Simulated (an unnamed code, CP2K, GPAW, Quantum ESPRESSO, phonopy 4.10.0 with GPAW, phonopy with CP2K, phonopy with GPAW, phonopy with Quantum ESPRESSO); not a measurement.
# AlBiS3 (Pm-3m): modes at Γ in several programs, part 2 of 3

Wanted: relaxed cell and Γ modes of AlBiS3 (Pm-3m), from more than one program.

Quantum ESPRESSO 7.5; DFT LDA, scalar-relativistic, plane waves, JTH PAW pseudopotentials (first level; the others are named where they enter).

So far, highest optical zone-centre mode (no LO-TO term) (cm⁻¹): step 5 (from forces to phonons, Quantum ESPRESSO LDA (own cell)) 469.

The structure was built from a prototype and need not be the compound's stable phase.

## 7. Force constants by phonopy, GPAW LDA

Level of this step: DFT LDA, scalar-relativistic, plane waves, GPAW PAW setups (phonopy 4.10.0 with GPAW).

The input, phonons.py:

```python
import numpy as np
import phonopy

ph = phonopy.load('phonopy_disp.yaml', produce_fc=False, is_nac=False)
f = np.load('forces.npy')
ph.forces = f - f.mean(axis=1, keepdims=True)
ph.produce_force_constants()
ph.symmetrize_force_constants()
ph.run_qpoints([[0, 0, 0]])
print('THz', np.round(ph.qpoints.frequencies[0], 3))
ph.set_irreps([0, 0, 0], degeneracy_tolerance=0.05)
ph.show_irreps()
```

The run is started by

```console
> python phonons.py
```

Output:

```text
THz [-4.773 -4.773 -4.773 -4.555 -4.555 -4.555 -0.    -0.    -0.     3.112
  3.112  3.112 14.222 14.222 14.222]

-------------------------------
  Irreducible representations
-------------------------------
q-point: [0. 0. 0.]
Point group: m-3m
Point group at q-point: m-3m

Original rotation matrices:

     1         2         3         4         5         6
 --------  --------  --------  --------  --------  --------
  1  0  0  -1  0  0   0 -1  0   0  1  0  -1  0  0   1  0  0
  0  1  0   0 -1  0   1  0  0  -1  0  0   0 -1  0   0  1  0
  0  0  1   0  0 -1   0  0  1   0  0 -1   0  0  1   0  0 -1

     7         8         9        10        11        12
 --------  --------  --------  --------  --------  --------
  0  1  0   0 -1  0   1  0  0  -1  0  0   0 -1  0   0  1  0
 -1  0  0   1  0  0   0 -1  0   0  1  0  -1  0  0   1  0  0
  0  0  1   0  0 -1   0  0 -1   0  0  1   0  0 -1   0  0  1

    13        14        15        16        17        18
 --------  --------  --------  --------  --------  --------
 -1  0  0   1  0  0   0  1  0   0 -1  0   0  0  1   0  0 -1
  0  1  0   0 -1  0   1  0  0  -1  0  0   1  0  0  -1  0  0
  0  0 -1   0  0  1   0  0 -1   0  0  1   0  1  0   0 -1  0

    19        20        21        22        23        24
 --------  --------  --------  --------  --------  --------
  0  0  1   0  0 -1   0  0  1   0  0 -1   0  0  1   0  0 -1
  0 -1  0   0  1  0  -1  0  0   1  0  0   0  1  0   0 -1  0
  1  0  0  -1  0  0   0 -1  0   0  1  0  -1  0  0   1  0  0

    25        26        27        28        29        30
 --------  --------  --------  --------  --------  --------
  0  0 -1   0  0  1   0  0 -1   0  0  1   0  0 -1   0  0  1
  1  0  0  -1  0  0   0 -1  0   0  1  0  -1  0  0   1  0  0
  0 -1  0   0  1  0  -1  0  0   1  0  0   0  1  0   0 -1  0

    31        32        33        34        35        36
 --------  --------  --------  --------  --------  --------
  0  0 -1   0  0  1   0  1  0   0 -1  0   1  0  0  -1  0  0
[...]
37        38        39        40        41        42
 --------  --------  --------  --------  --------  --------
[...]
43        44        45        46        47        48
 --------  --------  --------  --------  --------  --------
[...]
Transformation matrix:

 1.000  0.000  0.000
 0.000  1.000  0.000
 0.000  0.000  1.000

Rotation matrices after transformation matrix:

     E         i        C4        S4       C4^2       sgh
 --------  --------  --------  --------  --------  --------
[...]
C4        S4       C4^2       sgh       C2        sgd
 --------  --------  --------  --------  --------  --------
[...]
C4^2       sgh       C2        sgd       C3        S6
 --------  --------  --------  --------  --------  --------
[...]
C2        sgd       C3        S6        C4        S4
 --------  --------  --------  --------  --------  --------
[...]
C3        S6        C2        sgd       C3        S6
 --------  --------  --------  --------  --------  --------
[...]
C4        S4        C3        S6        C4        S4
 --------  --------  --------  --------  --------  --------
[...]
0  1  0   0 -1  0   0  0  1   0  0 -1   0  0  1   0  0 -1
  1  0  0  -1  0  0   1  0  0  -1  0  0   0 -1  0   0  1  0

    C3        S6        C2        sgd       C3        S6
 --------  --------  --------  --------  --------  --------
  0 -1  0   0  1  0  -1  0  0   1  0  0   0 -1  0   0  1  0
  0  0  1   0  0 -1   0  0  1   0  0 -1   0  0 -1   0  0  1
 -1  0  0   1  0  0   0  1  0   0 -1  0   1  0  0  -1  0  0

    C2        sgd       C3        S6        C4        S4
 --------  --------  --------  --------  --------  --------
 -1  0  0   1  0  0   0  1  0   0 -1  0   1  0  0  -1  0  0
  0  0 -1   0  0  1   0  0 -1   0  0  1   0  0 -1   0  0  1
  0 -1  0   0  1  0  -1  0  0   1  0  0   0  1  0   0 -1  0

Character table:

  1 (  -4.773): T2u
    ( 3,   0.0) ( 3, 180.0) ( 1, 180.0) ( 1,   0.0) ( 1, 180.0) ( 1,   0.0)
    ( 1, 180.0) ( 1,   0.0) ( 1, 180.0) ( 1,   0.0) ( 1,   0.0) ( 1, 180.0)
    ( 1, 180.0) ( 1,   0.0) ( 1,   0.0) ( 1, 180.0) ( 0,   0.0) ( 0,   0.0)
    ( 1,   0.0) ( 1, 180.0) ( 0,   0.0) ( 0,   0.0) ( 1, 180.0) ( 1,   0.0)
    ( 0,   0.0) ( 0,   0.0) ( 1,   0.0) ( 1, 180.0) ( 0,   0.0) ( 0,   0.0)
    ( 1, 180.0) ( 1,   0.0) ( 0,   0.0) ( 0,   0.0) ( 1, 180.0) ( 1,   0.0)
    ( 0,   0.0) ( 0,   0.0) ( 1,   0.0) ( 1, 180.0) ( 0,   0.0) ( 0,   0.0)
    ( 1,   0.0) ( 1, 180.0) ( 0,   0.0) ( 0,   0.0) ( 1, 180.0) ( 1,   0.0)

  4 (  -4.555): T1u
    ( 3,   0.0) ( 3, 180.0) ( 1,   0.0) ( 1, 180.0) ( 1, 180.0) ( 1,   0.0)
    ( 1,   0.0) ( 1, 180.0) ( 1, 180.0) ( 1,   0.0) ( 1, 180.0) ( 1,   0.0)
    ( 1, 180.0) ( 1,   0.0) ( 1, 180.0) ( 1,   0.0) ( 0,   0.0) ( 0,   0.0)
    ( 1, 180.0) ( 1,   0.0) ( 0,   0.0) ( 0,   0.0) ( 1,   0.0) ( 1, 180.0)
    ( 0,   0.0) ( 0,   0.0) ( 1, 180.0) ( 1,   0.0) ( 0,   0.0) ( 0,   0.0)
    ( 1,   0.0) ( 1, 180.0) ( 0,   0.0) ( 0,   0.0) ( 1,   0.0) ( 1, 180.0)
    ( 0,   0.0) ( 0,   0.0) ( 1, 180.0) ( 1,   0.0) ( 0,   0.0) ( 0,   0.0)
    ( 1, 180.0) ( 1,   0.0) ( 0,   0.0) ( 0,   0.0) ( 1,   0.0) ( 1, 180.0)

  7 (  -0.000): T1u
[...]
10 (   3.112): T1u
[...]
13 (  14.222): T1u
    ( 3,   0.0) ( 3, 180.0) ( 1,   0.0) ( 1, 180.0) ( 1, 180.0) ( 1,   0.0)
    ( 1,   0.0) ( 1, 180.0) ( 1, 180.0) ( 1,   0.0) ( 1, 180.0) ( 1,   0.0)
    ( 1, 180.0) ( 1,   0.0) ( 1, 180.0) ( 1,   0.0) ( 0,   0.0) ( 0,   0.0)
    ( 1, 180.0) ( 1,   0.0) ( 0,   0.0) ( 0,   0.0) ( 1,   0.0) ( 1, 180.0)
    ( 0,   0.0) ( 0,   0.0) ( 1, 180.0) ( 1,   0.0) ( 0,   0.0) ( 0,   0.0)
    ( 1,   0.0) ( 1, 180.0) ( 0,   0.0) ( 0,   0.0) ( 1,   0.0) ( 1, 180.0)
    ( 0,   0.0) ( 0,   0.0) ( 1, 180.0) ( 1,   0.0) ( 0,   0.0) ( 0,   0.0)
    ( 1, 180.0) ( 1,   0.0) ( 0,   0.0) ( 0,   0.0) ( 1,   0.0) ( 1, 180.0)
```

Numbers from this step:

```
highest optical zone-centre mode (no LO-TO term) : 474.4 cm⁻¹
lowest optical zone-centre mode                  : -159.2 cm⁻¹
```

No LO-TO term; unit eigenvectors of the mass-weighted matrix. The modes at Γ (shares of kinetic energy by element, %) (negative means imaginary):

```tsv
mode	frequency (cm⁻¹)	symmetry	Bi %	Al %	S %
1	-159.2	T2u	0	0	100
2	-159.2	T2u	0	0	100
3	-159.2	T2u	0	0	100
4	-151.9	T1u	27	0	73
5	-151.9	T1u	27	0	73
6	-151.9	T1u	27	0	73
7	0.0	T1u	63	8	29
8	0.0	T1u	63	8	29
9	0.0	T1u	63	8	29
10	103.8	T1u	10	54	36
11	103.8	T1u	10	54	36
12	103.8	T1u	10	54	36
13	474.4	T1u	0	38	62
14	474.4	T1u	0	38	62
15	474.4	T1u	0	38	62
```

The highest optical mode goes from 469 cm⁻¹ in the first level to 474 cm⁻¹ in the same cell.

## 8. Side by side: Quantum ESPRESSO LDA JTH PAW 40 (own cell) and GPAW LDA 500

Both runs label their modes, so like is set beside like.

Worked out from the results:

```
root-mean-square difference : 2.84 cm⁻¹
largest difference          : 5.55 cm⁻¹
```

Optical modes, paired by symmetry label. Frequencies side by side, by row:

```tsv
q (reciprocal lattice)	mode	Quantum ESPRESSO LDA JTH PAW 40 (own cell) (cm⁻¹)	GPAW LDA 500 (cm⁻¹)
0 0 0	1	-159.5	-159.2
0 0 0	2	-159.5	-159.2
0 0 0	3	-159.5	-159.2
0 0 0	4	-150.9	-151.9
0 0 0	5	-150.9	-151.9
0 0 0	6	-150.9	-151.9
0 0 0	10	104.3	103.8
0 0 0	11	104.3	103.8
0 0 0	12	104.3	103.8
0 0 0	13	468.8	474.4
0 0 0	14	468.8	474.4
0 0 0	15	468.8	474.4
```

The largest difference on the solved modes is 5.5 cm⁻¹, 1.2 % of the first level's highest frequency, on a mode that goes from 469 to 474 cm⁻¹.

## 9. Forces on displaced atoms, GPAW LDA szp(dzp)

Atomic orbitals (szp(dzp)) on a grid make a smaller and less complete basis than plane waves.

This step: DFT LDA, scalar-relativistic, numerical atomic orbitals (szp(dzp)), GPAW PAW setups (GPAW 26.7.0).

The input, forces.py:

```python
import os
import numpy as np
from ase.io import read, write
from gpaw import GPAW, FermiDirac
from glob import glob
from ase.parallel import parprint, world

def calculator(label):
    return GPAW(mode='lcao', basis='szp(dzp)', h=0.14, xc='LDA', kpts={'size': (8, 8, 8), 'gamma': True},
                occupations=FermiDirac(0.1), convergence={'density': 1e-7}, maxiter=200, txt=label + '.txt')

forces = []
for name in sorted(glob('POSCAR-*')):
    atoms = read(name, format='vasp')
    atoms.calc = calculator(name.replace('POSCAR', 'disp'))
    forces.append(atoms.get_forces())
    parprint(name, 'energy', round(atoms.get_potential_energy(), 6), 'eV  largest force', round(float(abs(forces[-1]).max()), 5), 'eV/A', flush=True)
if world.rank == 0:
    np.save('forces.npy', np.array(forces))
```

The input, POSCAR:

```
Bi Al S 
 1.0000000000000000
     4.5670116999999992    0.0000000000000000    0.0000000000000000
     0.0000000000000000    4.5670116999999992    0.0000000000000000
     0.0000000000000000    0.0000000000000000    4.5670116999999992
 Bi  Al  S  
   1   1   3
Direct
  0.0000000000000000  0.0000000000000000  0.0000000000000000
  0.5000000000000000  0.5000000000000000  0.5000000000000000
  0.5000000000000000  0.5000000000000000  0.0000000000000000
  0.5000000000000000  0.0000000000000000  0.5000000000000000
  0.0000000000000000  0.5000000000000000  0.5000000000000000
```

The input, displace.py:

```python
import phonopy
from phonopy.interface.calculator import read_crystal_structure, write_supercells_with_displacements

cell, info = read_crystal_structure('POSCAR', interface_mode='vasp')
ph = phonopy.Phonopy(cell, supercell_matrix=[1, 1, 1], primitive_matrix='P')
ph.generate_displacements(distance=0.02)
write_supercells_with_displacements('vasp', ph.supercell, ph.supercells_with_displacements)
ph.save('phonopy_disp.yaml')
print(len(ph.supercells_with_displacements), 'displaced supercells of', len(ph.supercell), 'atoms')
```

The run is started by

```console
> python displace.py
> mpirun -n 4 gpaw python forces.py
```

Output:

```text
POSCAR-001 energy -22.688728 eV  largest force 0.05952 eV/A
POSCAR-002 energy -22.686093 eV  largest force 0.26144 eV/A
POSCAR-003 energy -22.686176 eV  largest force 0.28353 eV/A
```

Worked out from the results:

- net force left over, by displaced cell: 0.00773, 0.00331, 0.0144 eV/Å

The largest force components lie between 0.060 and 0.28 eV/Å. The forces don't sum to zero: up to 0.014 eV/Å is left over, a ripple of the grid that the frequencies inherit.

## 10. From forces to phonons, GPAW LDA szp(dzp)

phonons.py is that of step 7.

The run is started by

```console
> python phonons.py
```

Output:

```text
THz [-4.313 -4.313 -4.313 -4.026 -4.026 -4.026 -0.     0.     0.     3.439
  3.439  3.439 15.511 15.511 15.511]

-------------------------------
  Irreducible representations
-------------------------------
q-point: [0. 0. 0.]
Point group: m-3m
Point group at q-point: m-3m

Original rotation matrices:

     1         2         3         4         5         6
 --------  --------  --------  --------  --------  --------
  1  0  0  -1  0  0   0 -1  0   0  1  0  -1  0  0   1  0  0
  0  1  0   0 -1  0   1  0  0  -1  0  0   0 -1  0   0  1  0
  0  0  1   0  0 -1   0  0  1   0  0 -1   0  0  1   0  0 -1

     7         8         9        10        11        12
 --------  --------  --------  --------  --------  --------
[...]
13        14        15        16        17        18
 --------  --------  --------  --------  --------  --------
[...]
37        38        39        40        41        42
[...]
43        44        45        46        47        48
[...]
Transformation matrix:

 1.000  0.000  0.000
 0.000  1.000  0.000
[...]
C2        sgd       C3        S6        C4        S4
[...]
C3        S6        C2        sgd       C3        S6
[...]
C4        S4        C3        S6        C4        S4
[...]
C3        S6        C2        sgd       C3        S6
 --------  --------  --------  --------  --------  --------
[...]
C2        sgd       C3        S6        C4        S4
 --------  --------  --------  --------  --------  --------
[...]
0  0 -1   0  0  1   0  0 -1   0  0  1   0  0 -1   0  0  1
  0 -1  0   0  1  0  -1  0  0   1  0  0   0  1  0   0 -1  0

Character table:

  1 (  -4.313): T1u
    ( 3,   0.0) ( 3, 180.0) ( 1,   0.0) ( 1, 180.0) ( 1, 180.0) ( 1,   0.0)
    ( 1,   0.0) ( 1, 180.0) ( 1, 180.0) ( 1,   0.0) ( 1, 180.0) ( 1,   0.0)
    ( 1, 180.0) ( 1,   0.0) ( 1, 180.0) ( 1,   0.0) ( 0,   0.0) ( 0,   0.0)
[...]
4 (  -4.026): T2u
[...]
7 (  -0.000): T1u
[...]
10 (   3.439): T1u
[...]
13 (  15.511): T1u
[...]
( 0,   0.0) ( 0,   0.0) ( 1, 180.0) ( 1,   0.0) ( 0,   0.0) ( 0,   0.0)
    ( 1, 180.0) ( 1,   0.0) ( 0,   0.0) ( 0,   0.0) ( 1,   0.0) ( 1, 180.0)
```

Numbers from this step:

* highest optical zone-centre mode (no LO-TO term): 517.4 cm⁻¹
* lowest optical zone-centre mode: -143.9 cm⁻¹

No LO-TO term; unit eigenvectors of the mass-weighted matrix. Modes at Γ, with each element's share of the kinetic energy (negative means imaginary):

```tsv
mode	frequency (cm⁻¹)	symmetry	Bi %	Al %	S %
1	-143.9	T1u	26	0	74
2	-143.9	T1u	26	0	74
3	-143.9	T1u	26	0	74
4	-134.3	T2u	0	0	100
5	-134.3	T2u	0	0	100
6	-134.3	T2u	0	0	100
7	0.0	T1u	63	8	29
8	0.0	T1u	63	8	29
9	0.0	T1u	63	8	29
10	114.7	T1u	11	55	33
11	114.7	T1u	11	55	33
12	114.7	T1u	11	55	33
13	517.4	T1u	0	36	64
14	517.4	T1u	0	36	64
15	517.4	T1u	0	36	64
```

The highest optical mode goes from 469 cm⁻¹ in the first level to 517 cm⁻¹ in the same cell.

## 11. Side by side: Quantum ESPRESSO LDA JTH PAW 40 (own cell) and GPAW LDA szp(dzp)

Numbers from this step:

```yaml
root_mean_square_difference: 28.07 cm⁻¹
largest_difference: 48.54 cm⁻¹
```

Optical modes, paired by symmetry label. Frequencies side by side, by row:

```tsv
q (reciprocal lattice)	mode	Quantum ESPRESSO LDA JTH PAW 40 (own cell) (cm⁻¹)	GPAW LDA szp(dzp) (cm⁻¹)
0 0 0	1	-159.5	-134.3
0 0 0	2	-159.5	-134.3
0 0 0	3	-159.5	-134.3
0 0 0	4	-150.9	-143.9
0 0 0	5	-150.9	-143.9
0 0 0	6	-150.9	-143.9
0 0 0	10	104.3	114.7
0 0 0	11	104.3	114.7
0 0 0	12	104.3	114.7
0 0 0	13	468.8	517.4
0 0 0	14	468.8	517.4
0 0 0	15	468.8	517.4
```

The largest difference on the solved modes is 48.5 cm⁻¹, 10 % of the first level's highest frequency, on a mode that goes from 469 to 517 cm⁻¹.

## 12. Displaced cells, CP2K PBEsol DZVP-MOLOPT-SR-GTH

Gaussian orbitals (DZVP-MOLOPT-SR-GTH) carry the states and a plane-wave grid the density; both limit the forces.

This step: DFT PBEsol, Gaussian and plane waves, DZVP-MOLOPT-SR-GTH basis, GTH pseudopotentials (CP2K 2026.2).

The input, forces.py:

```python
import os
import numpy as np
from ase.io import read, write
from ase.units import Rydberg
from ase.calculators.cp2k import CP2K
from glob import glob

INP = '''&FORCE_EVAL
 &DFT
  &XC
   &XC_FUNCTIONAL 
    &PBE
     PARAMETRIZATION PBESOL
    &END
   &END
  &END
  &MGRID
   REL_CUTOFF 60
  &END
  &QS
   EPS_DEFAULT 1E-12
  &END
  &KPOINTS
   SCHEME MONKHORST-PACK 8 8 8
   GAMMA_CENTERED T
  &END
  &SCF
   EPS_SCF 2E-8
   SCF_GUESS ATOMIC
   ADDED_MOS 10
   &DIAGONALIZATION
   &END
   &MIXING
    METHOD BROYDEN_MIXING
    ALPHA 0.2
    NBUFFER 10
   &END
   &SMEAR
    METHOD FERMI_DIRAC
    ELECTRONIC_TEMPERATURE 1160
   &END
  &END
 &END
&END'''

def calculator(label):
    return CP2K(command='mpirun -n 4 cp2k.psmp -s', label=label, xc=None, basis_set='DZVP-MOLOPT-SR-GTH', basis_set_file='BASIS_MOLOPT',
                potential_file='GTH_POTENTIALS', pseudo_potential='GTH-PBE', cutoff=800 * Rydberg, max_scf=200,
                stress_tensor=False, print_level='MEDIUM', inp=INP)

forces = []
for name in sorted(glob('POSCAR-*')):
    atoms = read(name, format='vasp')
    atoms.calc = calculator(name.replace('POSCAR', 'disp'))
    forces.append(atoms.get_forces())
    print(name, 'energy', round(atoms.get_potential_energy(), 6), 'eV  largest force', round(float(abs(forces[-1]).max()), 5), 'eV/A', flush=True)
    atoms.calc.close()
np.save('forces.npy', np.array(forces))
```

POSCAR is that of step 9.

displace.py is that of step 9.

The run is started by

```console
> python displace.py
> python forces.py
```

Output:

```text
POSCAR-001 energy -1039.518495 eV  largest force 0.0571 eV/A
POSCAR-002 energy -1039.516024 eV  largest force 0.2378 eV/A
POSCAR-003 energy -1039.516352 eV  largest force 0.24571 eV/A
```

Worked out from the results:

```
net force left over, by displaced cell : 5.00e-5, 3.00e-5, 7.00e-5 eV/Å
```

The largest force components lie between 0.057 and 0.25 eV/Å.

(Part 2 of 3 ends here.)

[Host names and launcher messages were left out of these logs when they were recorded.]

[Logs are printed without paths, hosts, clocks, repeated set-up lines and the standing remarks that a program may print on its own settings, such as how far it seeks lower states.]

[Hosts, paths, dates, database ids (printed as entryN), source tags and the programs' standing remarks are cut or masked in the printed files.]
